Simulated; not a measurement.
# Is the response still linear at 0.5 V/Å? 1T-PbClI 5 layers, AA

The dipole of a slab grows in proportion to a weak field along its normal. Does the weak-field slope carry to a strong field?

**Method.** Plane waves with PAW datasets (the program's set soft_2), PBE-D3(BJ); atoms held at their relaxed places, 18 Å of vacuum, dipole correction, cell area 17.24 Å², 12×12 k-points, smearing 0.02585 eV. Without field the slab has a gap of 1.98 eV.

| run | field (V/Å) | dipole (e·Å) |
| --- | --- | --- |
| run 1 | −0.10 | −0.34823 |
| run 2 | 0.00 | −0.12072 |
| run 3 | 0.10 | 0.10703 |
| run 4 | 0.50 | ? |

Q: Estimate the withheld value from the rows shown.

A least-squares line through the 3 rows shown has slope 2.276300 and intercept −0.120640; no row lies more than 0.00008 e·Å off it. A perfect conductor with that slope would be 180.95 × 2.27630 / 17.24 = 23.89 Å thick. At 0.50 it gives 2.276300 × 0.50 + (−0.120640) = 1.01751 e·Å, beyond the rows fitted. Rounding and scatter of the rows alone allow about ±0.00040 e·Å there.

The run itself gives 1.11890 e·Å: a miss of +0.10139 e·Å. That is 8.9 % of the induced dipole, a departure from the straight line; meanwhile the gap has gone from 1.98 eV to under 0.05 eV.

**Limits.** Ions are held, so this is the electronic response. Of the series that stay linear within 1 %, this collection keeps about one in seven, and it keeps all that bend. Spin-orbit coupling is left out, which changes the bands of elements this heavy.

Wall times in the study that this comes from, which may hold more runs than are used here (PBE-D3(BJ), PbICl, 15 atoms, k-mesh 12×12×1, cutoff 420 eV), all on 4 threads of Arm Neoverse V1, shared host:

| run | runs | wall time |
| --- | --- | --- |
| cell relaxation | 1 | 37 min |
| SCF, bands and DOS | 2 | 3.7 to 4 min each |
| SCF and bands | 3 | 3.4 to 4.4 min each |
